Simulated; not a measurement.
# Quasiparticle gap of Ga2Se3 (alpha (ferroelectric) quintuple layer), part 2 of 2

Aim: the quasiparticle gap of Ga2Se3 (alpha (ferroelectric) quintuple layer), starting from PBE.

PBE, then G0W0 on it, plane waves, PAW. Known limits of the many-body steps: finite bands, screening cutoff and k mesh; no spin-orbit coupling in G0W0; d shells not analysed; screening cutoff under 40 eV in some runs; crude mesh.

So far. Step 2 (The PBE band structure): Over mesh and path the gap is 0.928 eV, from k = (0.150, 0.000, 0.000) to k = Γ. The least direct gap found is 1.124 eV, at k = Γ. The program's warnings for this run: xc potential rough in thin density. Step 3 (The quasiparticle correction): Over 5 of 7 irreducible mesh points the G0W0 gap is 1.983 eV, from k = (0.000, 0.167, 0.000) to k = Γ. The PBE gap of this run on the mesh is 0.929 eV.

In doubt: masses and optical values from hybrid runs of this build are listed as unsure (in some of the runs), which bears on the screening that GW takes from such a start.

### Step 4. Spin-orbit coupling in PBE

This run has two-component orbitals with spin-orbit coupling.

This step: DFT, PBE with spin-orbit coupling, plane waves, PAW; PAW set soft_1.

File input.yaml:

```yaml
crystal:
  lattice:
    - [3.8423570834, 0.0, 0.0]
    - [-1.9211785417, 3.3275788446, 0.0]
    - [0.0, 0.0, 35.9]
  atoms:
    - { symbol: Se, position: [0.0, 0.0, 0.5884270315] }
    - { symbol: Ga, position: [0.3333333333, 0.6666666667, 0.556571838] }
    - { symbol: Se, position: [0.3333333333, 0.6666666667, 0.4908311595] }
    - { symbol: Ga, position: [0.6666666667, 0.3333333333, 0.4462090722] }
    - { symbol: Se, position: [0.0, 0.0, 0.4115729685] }
  periodic: [true, true, false]
kpoints:
  mp_grid: { grid: [9, 9, 1] }
  band_path:
    path:
      - [0, 0, 0]
      - [0.5, 0, 0]
      - [0.3333333333333, 0.3333333333333, 0]
      - [0, 0, 0]
    npoints: 10
hamiltonian:
  xc: pbe
  pseudopotentials: { kind: paw_fr, paw: { folder: soft_1 } }
scf:
  occupations: { method: fermi_dirac, width: 0.02 }
  n_extra_bands: 10
magnetization:
  noncollinear: true
  spin_orbit: true
output:
  eigenvalues: true
```

The run is started by

```console
$ dft run input.yaml --threads 4 --pin off --max-ram 17510MiB --backend cpu --events-out ev --progress --plain --runs-dir out
```

Numbers of over 12 decimals in the logs are rounded to 6 here.

Output:

```text
[...]
non-collinear run that drives no moment, with spin-orbit: no starting moment large enough to seed its density (crystal.atoms[].spin), no starting occupations that ask for one, no magnetisation constraint and no magnetic field, so the semilocal B_xc is pinned to zero
Crystal: 5 atoms, lattice volume = 459.008 Å³
Basis set: ecut = 420 eV, 8927 PW (Γ)
Bands: 84, of which v1, the nominal top of the filled ones, is band 74 counted from 1 (73 counted from 0)
Symmetry: 6 space group operations + 6 with time reversal
[...]
k-points: 12 of 81 (time reversal used)
Projection manifold: j_resolved (fully-relativistic pseudo-atomic orbitals)
[...]
SCF iter   1: F=—  HF=-23976.984063 eV  |F-HF|=—  |Δ(HF+E_count)|=         —  Δρ=1.92e-2  dr2=2.28e0  dr2_m=0.00e0 (ungated)  ethr=3.08e-3  |M|=0.00e0 ∫|m|=0.00e0 μB  |m|>n=0.0e0 m-floor=0.0e0 τ_xc=0.0e0  β_m=0.30  ⟨swp⟩=1.0  Hψ=6892  notcnv=0
[...]
spin=Noncollinear: Resta preconditioning applied to the charge; magnetization (m_x, m_y, m_z) channels mix plain (no charge-response kernel on spin).
SCF iter   2: F=—  HF=-23976.611177 eV  |F-HF|=—  |Δ(HF+E_count)|=   3.73e-1  Δρ=1.28e-2  dr2=9.52e-1  dr2_m=0.00e0 (ungated)  ethr=3.07e-3  |M|=0.00e0 ∫|m|=0.00e0 μB  |m|>n=0.0e0 m-floor=0.0e0 τ_xc=0.0e0  β_m=0.37  ⟨swp⟩=3.2  Hψ=2294  notcnv=0  defer=52
[...]
SCF iter  11: F=-23976.514549 eV  HF=-23976.514549 eV  |F-HF|=1.62e-8  |Δ(HF+E_count)|=   2.87e-7  Δρ=2.98e-6  dr2=6.40e-8  dr2_m=0.00e0 (ungated)  ethr=1.35e-10  |M|=0.00e0 ∫|m|=0.00e0 μB  |m|>n=0.0e0 m-floor=0.0e0 τ_xc=0.0e0  ⟨swp⟩=17.2  Hψ=5105  notcnv=0
SCF 1 converged in 11 iterations: F = -23976.514549 eV  dr2 = 6.40e-8
[...]
SCF converged after 11 iterations
Magnetization: |M| = 0.0000 μB,  M = (+0.0000, +0.0000, +0.0000) μB
Absolute magnetization: 0.0000 μB (∫|m|)
  site 0: m = (+0.0000, +0.0000, +0.0000) μB, |m| = 0.0000 μB  (R = 1.03 Å)
  site 1: m = (+0.0000, +0.0000, +0.0000) μB, |m| = 0.0000 μB  (R = 0.97 Å)
  site 2: m = (+0.0000, +0.0000, +0.0000) μB, |m| = 0.0000 μB  (R = 0.97 Å)
  site 3: m = (+0.0000, +0.0000, +0.0000) μB, |m| = 0.0000 μB  (R = 1.05 Å)
  site 4: m = (+0.0000, +0.0000, +0.0000) μB, |m| = 0.0000 μB  (R = 1.05 Å)
Free energy (F): -23976.514549 eV
[...]
Internal energy: -23976.514549 eV  (E = F + TS)
E sigma→0 (E₀):  -23976.514549 eV
Fermi energy:    -5.014042 eV
[...]
--- Band table (eV; the first three rows and the last of 12) ---
  k-point 0: bands = [... 70 lower, -5.7382, -5.7382, -5.5611, -5.5611, -4.5641, -4.5641, -3.6269, -3.6269, ... 6 higher]
  k-point 1: bands = [... 70 lower, -6.0214, -6.0014, -5.5093, -5.5044, -3.9237, -3.8866, -3.0679, -3.0217, ... 6 higher]
  k-point 2: bands = [... 70 lower, -6.5002, -6.3865, -5.5291, -5.5215, -3.6225, -3.6052, -3.0134, -2.9714, ... 6 higher]
  k-point 11: bands = [... 70 lower, -7.5126, -7.3882, -5.9967, -5.9215, -3.5013, -3.4754, -3.0364, -2.9351, ... 6 higher]
  ° read free of the cell's end (the report's vacuum.weakly_bound_levels)
```

Run time: 2.1 min. Hardware: 4 threads of Arm Neoverse V1, shared host; peak memory 3 GiB; 8.2 min of CPU time.

This step gave:

| Property | Result |
| --- | --- |
| filled bands | 74 |
| gap | 0.9246 eV |
| valence top at | k = (0.150, 0.000, 0.000) |
| conduction bottom at | Γ |
| least direct gap | 0.9970 eV |
| cell height | 35.90 Å |
| thickness between outer atoms | 6.349 Å |
| ionisation potential (top face) | 4.946 eV |
| electron affinity (top face) | 4.021 eV |

Over mesh and path the gap is 0.925 eV, from k = (0.150, 0.000, 0.000) to k = Γ. The least direct gap found is 0.997 eV, at k = Γ. On the 9×9×1 mesh alone the same run gives 0.940 eV, so that mesh misses an edge of PBE+SOC: 0.940 − 0.925 = +0.015 eV. PBE+SOC against PBE: 0.925 − 0.928 = −0.003 eV. The runs also differ in mesh (6×6×1 and 9×9×1), so how much of this comes from spin-orbit coupling alone is not known.

### Step 5. The runs together

Each gap is the least one over the points named; times are wall times on shared hosts, not benchmarks. A G0W0 time includes the run's own self-consistent start. Rows marked * are further runs, not shown as steps, whose inputs differ from the G0W0 step on the same start in the columns given; solver thresholds can differ too.

| level | mesh | files, cutoff | bands summed, screening | points | gap (eV) | valence top | conduction bottom | least direct gap (eV) | time |
| --- | --- | --- | --- | --- | --- | --- | --- | --- | --- |
| PBE | 6×6×1 | soft_1 PAW, 420 eV | - | mesh and path | 0.928 | (0.150, 0.000, 0.000) | Γ | 1.124 | 11 s |
| PBE+SOC | 9×9×1 | soft_1 PAW, 420 eV | - | mesh and path | 0.925 | (0.150, 0.000, 0.000) | Γ | 0.997 | 2.1 min |
| G0W0@PBE* | 6×6×1 | soft_1 PAW, 420 eV | 126, 19.5 eV | 5 of 7 irreducible mesh points | 1.957 | (0.000, 0.167, 0.000) | Γ | 2.185 | 50 s |
| G0W0@PBE* | 6×6×1 | soft_1 PAW, 420 eV | 290, 39 eV | 5 of 7 irreducible mesh points | 1.932 | (0.000, 0.167, 0.000) | Γ | 2.157 | 2.5 min |
| G0W0@PBE | 6×6×1 | soft_1 PAW, 420 eV | 583, 65 eV | 5 of 7 irreducible mesh points | 1.983 | (0.000, 0.167, 0.000) | Γ | 2.200 | 11 min |
| G0W0@PBE* | 3×3×1 | soft_1 PAW, 420 eV | 290, 39 eV | all 3 irreducible mesh points | 1.693 | (0.000, 0.333, 0.000) | Γ | 1.745 | 39 s |

### Step 6. Outcome

```
PBE gap over mesh and path                       : 0.928 eV, from k = (0.150, 0.000, 0.000) to k = Γ
G0W0@PBE gap over 5 of 7 irreducible mesh points : 1.983 eV, from k = (0.000, 0.167, 0.000) to k = Γ
PBE+SOC gap over mesh and path                   : 0.925 eV
GW settings                                      : 6×6×1 mesh, 546 empty bands, screening to 65 eV, PAW set soft_1 files
known limits                                     : finite bands, screening cutoff and k mesh; no spin-orbit coupling in G0W0; d shells not analysed; screening cutoff under 40 eV in some runs; crude mesh
```

**Reading.** Over 5 of 7 irreducible mesh points the G0W0 gap is 1.983 eV, from k = (0.000, 0.167, 0.000) to k = Γ. The PBE gap of this run on the mesh is 0.929 eV. The two states that bound the G0W0 gap lie that far apart at the start, so the correction of the gap is 1.983 − 0.929 = +1.054 eV. The valence state moves by −5.948 − (−5.495) = −0.453 eV and the conduction state by −3.965 − (−4.566) = +0.601 eV, on the run's own scale; with 126 bands the edge states move by +0.040 and +1.069 eV, so the split between the edges depends on the bands and cutoff. Over mesh and path, PBE puts the valence top at k = (0.150, 0.000, 0.000), which is no corrected point. The start's gap on the mesh of the G0W0 run, 0.929 eV, is no wider than the 0.928 eV found there, so it is not shown that this mesh misses an edge. Levels at other points were not corrected, so a lower G0W0 gap elsewhere in the zone is not ruled out. From 126 bands and 19.5 eV to 583 bands and 65 eV the gap moves by 1.983 − 1.957 = +0.026 eV (rung by rung 1.957, 1.932, 1.983 eV); bands and screening cutoff rise together, so their parts are not told apart. The gap turns back along the series (1.957, 1.932, 1.983 eV), so no line is drawn and the limit is not known. With the 3×3×1 mesh in place of the 6×6×1 mesh and all else as in the G0W0@PBE row with 290 bands, the gap differs by 1.693 − 1.932 = −0.239 eV, and that of the start by 1.076 − 0.929 = +0.147 eV; an edge lies at another k point, so this need not be the shift of one pair of states. G0W0 on other starts in this series, not shown as steps and not all at these settings: 2.396 eV on HSE06 (6×6×1, soft_1 PAW, 290 bands, 39 eV). PBE+SOC against PBE: 0.925 − 0.928 = −0.003 eV. The runs also differ in mesh (6×6×1 and 9×9×1), so how much of this comes from spin-orbit coupling alone is not known. What spin-orbit coupling does to the G0W0 levels was not computed, so no sum with the G0W0 gap is formed. The G0W0 runs are scalar-relativistic. One-shot GW is known to converge slowly in bands for compounds with shallow d shells. The cell holds Ga; the filling of the d shell and its place against the gap were not analysed here. G0W0 is shown with one set of atomic data (soft_1 PAW), so the error from the files is not known here. A screening cutoff under 40 eV is crude: G0W0@PBE with 126 bands at 19.5 eV and G0W0@PBE with 290 bands at 39 eV. The 3×3×1 mesh is crude for this cell: the images of its supercell lie only 12 Å apart. Failed or unusable runs on PBE in this series, left out of the table: G0W0@PBE (6×6×1 mesh, soft_1 PAW files, 420 eV, 1003 empty bands) reached its time limit after 25 min.

[Paths, hosts, dates, memory and timing lines, banners, echoed tables and standing remarks are left out of the program output.]

[Logs are printed without paths, hosts, clocks, repeated set-up lines and the standing remarks that a program may print on its own settings, such as how far it seeks lower states.]

[Runs of the session that timed out or met a known fault of the program may be left out.]

[Cells called generated may have been cut or substituted from an entry of the Crystallography Open Database or the Materials Project.]

[Hosts, paths, dates, database ids (printed as entryN), source tags and the programs' standing remarks are cut or masked in the printed files.]
